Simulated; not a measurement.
Records of electronic-structure calculations.

### Work function of Ir(110): what the settings cost and change

The cell holds 7 atoms: 7 Ir. Cell: a = 3.840 Å, b = 2.715 Å, c = 26.146 Å, α = 90.0°, β = 90.0°, γ = 90.0°. Vacuum lies along c.

```yaml
method: plane-wave DFT, PBE, built-in PAW (and 8 further levels or steps)
program: unnamed code
settings_of_one_run: metal Ir, face 110, setting PBE, built-in PAW (420 eV)
cost: 11 runs, 36 min in all on 4 threads of Arm Neoverse N1, shared host (the runs of this entry)
notes: The program’s warnings: xc potential rough in thin density. The ladder’s slabs use the tabulated experimental lattice constant (two decimals; a low-temperature value for the alkali metals).
work_function_pbe_dft_paw_420_ev: 5.031 eV
work_function_lda_dft_paw_420_ev: 5.389 eV
work_function_rpbe_dft_paw_420_ev: 4.873 eV
work_function_r2scan_dft_paw_500_ev: 5.049 eV
work_function_lda_norm_conserving_925_ev: 5.392 eV
work_function_pbe_all_layers_relaxed: 5.011 eV
work_function_pbe_with_spin_orbit_coupling_420_ev: 5.021 eV
```

PBE on the default files gives 5.03 eV, and the settings tried spread the value from 4.87 to 5.39 eV. At one geometry LDA lies 0.36 eV above PBE.

[Logs are printed without paths, hosts, clocks, repeated set-up lines and the standing remarks that a program may print on its own settings, such as how far it seeks lower states.]

[Hosts, paths, dates, database ids (printed as entryN), source tags and the programs' standing remarks are cut or masked in the printed files.]

[Maps of the electrostatic potential energy from the program leave out the sawtooth potential of an applied field or a dipole correction, so their vacuum need not be flat; planar profiles and work functions include it.]
